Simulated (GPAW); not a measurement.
```cif
data_w2cso
_symmetry_space_group_name_H-M 'P 1'
_symmetry_Int_Tables_number 1
_cell_length_a 3.1716
_cell_length_b 3.1716
_cell_length_c 20.9582
_cell_angle_alpha 90.000
_cell_angle_beta 90.000
_cell_angle_gamma 120.000
_cell_volume 182.57
loop_
_atom_site_label
_atom_site_type_symbol
_atom_site_fract_x
_atom_site_fract_y
_atom_site_fract_z
_atom_site_occupancy
S1 S 0.33333 0.66667 0.38171 1
W2 W 0.66667 0.33333 0.46072 1
C3 C 0.00000 0.00000 0.51414 1
W4 W 0.33333 0.66667 0.56534 1
O5 O 0.66667 0.33333 0.61829 1
_calc_subject 'W2COS MXene monolayer: simulated STM images'
_calc_method 'GPAW, PAW setups; slab in vacuum (and 1 further level or step)'
_calc_program 'GPAW 26.7.0'
_calc_settings_of_one_run 'mode pw, cutoff 500 eV, PBE, k mesh (12, 12), fermi-dirac smearing, smearing width 0.05 eV, nbands 160, dipole on, probe 5.8 Å, height 3 Å, vac 8 Å, STM (-2, -1, 1.5) V'
_calc_cost '2 runs, 21 min in all on 1 thread of AMD EPYC 7R13 (Zen 3), shared host (the runs of this entry)'
_calc_notes 'The images are of Tersoff-Hamann type: an s-wave tip, no tip-sample forces, heights closer than in a microscope. The relaxation of atoms and cell ran in a fully periodic cell without the dipole layer, so the atoms of this polar layer felt a small spurious field. The layer’s cell and atoms come from the relaxation; spin-orbit coupling and temperature are left out.'
_calc_work_function_upper_and_lower_face '5.750 and 4.924 eV'
_calc_dipole_along_the_normal '-0.0395 e Å'
_calc_corrugation_at_minus_2_v '0.344 Å'
_calc_corrugation_at_minus_1_v '0.290 Å as printed, 0.24 Å or less without short-wave noise'
_calc_corrugation_at_1p5_v '0.176 Å'
```

[Logs are printed without paths, hosts, clocks, repeated set-up lines and the standing remarks that a program may print on its own settings, such as how far it seeks lower states.]

[Hosts, paths, dates, database ids (printed as entryN), source tags and the programs' standing remarks are cut or masked in the printed files.]
